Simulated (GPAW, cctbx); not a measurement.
# CsI: what bonding does to one electron reflection, worked out

CsI, Fm-3m (no. 225), a = 7.8554 Å, b = 7.8554 Å, c = 7.8554 Å, α = 90.00°, β = 90.00°, γ = 90.00°.

```csv
atom,mult.,x,y,z
Cs1,4,0,0,0
I1,4,1/2,0,0
```

The structure was built from the rock-salt structure type, with a starting volume within about 10 % of a database entry's, and then relaxed; it need not be the stable form.

A DFT run (GPAW, PBE, 450 eV, 4×4×4 k-points, Fermi–Dirac width 0.05 eV) gives the static X-ray structure factor of 020 as 385.523 e for the conventional cell; superposed free atoms give 384.635 e. **Problem.** Find the Fourier component V of the crystal potential and the two-beam extinction distance at 200 kV in both cases.

### 1. Geometry

The cell volume is Ω = 484.73 Å³ and d(020) = 3.9277 Å, so g = 1/d = 0.2546 Å⁻¹.

### 2. The nuclei

Electrons feel nuclei as well as electrons, so the nuclear charges are summed with the same phases.

Phase sums Σ exp(2πi h·x), turned so that the total is real and positive: Cs +4.000, I +4.000. Then F_Z = 55 × (+4.000) + 53 × (+4.000) = 432.00 e. The electron term has the same sign for this reflection.

### 3. Mott–Bethe

Poisson's equation, term by term, gives V = (e/4πε₀)(F_Z − F)/(πΩg²), with e/4πε₀ = 14.3996 V Å.

The prefactor is 14.3996 × 3.9277²/(π × 484.73) = 0.14587 V per electron. Free atoms: (432.00 − 384.635) × 0.14587 = 6.909 V. Crystal: (432.00 − 385.523) × 0.14587 = 6.780 V. F changes by +0.23 % and V by -1.9 %: the same 0.89 e is measured against F_Z − F = 47.4 e in place of F = 384.6 e.

### 4. Extinction distance

In the two-beam case ξ = 1/(λU) with U = 2γm₀eV/h², that is ξ = 150.41 V Å²/(γλV).

At 200 kV, λ = 0.02508 Å and γ = 1.3914. Free atoms: ξ = 624 Å. Crystal: ξ = 636 Å. The thickness fringes go as sin²(πt/ξ), so the two patterns slip by a quarter of a period when t|1/ξ₁ − 1/ξ₀| = 1/4, at t ≈ 832 nm, thicker than usual samples. Thermal motion, absorption and many-beam coupling, left out here, change a real pattern.

### 5. Answer

V(020) is 6.78 V against 6.91 V, and ξ is 636 against 624 Å. Limits: static atoms, two beams.

Measured cost of the runs behind these results (CsI), on shared hosts:

| program | run | level | atoms | k-mesh | cutoff | hardware | wall time |
| --- | --- | --- | --- | --- | --- | --- | --- |
| GPAW | relaxation | PBE | 2 | 3×3×3 | 570 eV | 4 MPI ranks of Arm Neoverse V1 | 12 s |
| GPAW | SCF and density | PBE | 2 | 4×4×4 | 450 eV | 4 MPI ranks of Arm Neoverse V1 | 5.5 s |
| cctbx | structure factors | – | – | – | – | 1 thread of Arm Neoverse V1 | 0.36 s |

Each time is that of one step. Some steps read the files of earlier runs, which need not all be listed here.

[Outputs are excerpts: Python notices, other lines and further rows are left out; steps that failed or that the build refused (PBEsol, TPSS) are not shown.]

[Logs are printed without paths, hosts, clocks, repeated set-up lines and the standing remarks that a program may print on its own settings, such as how far it seeks lower states.]
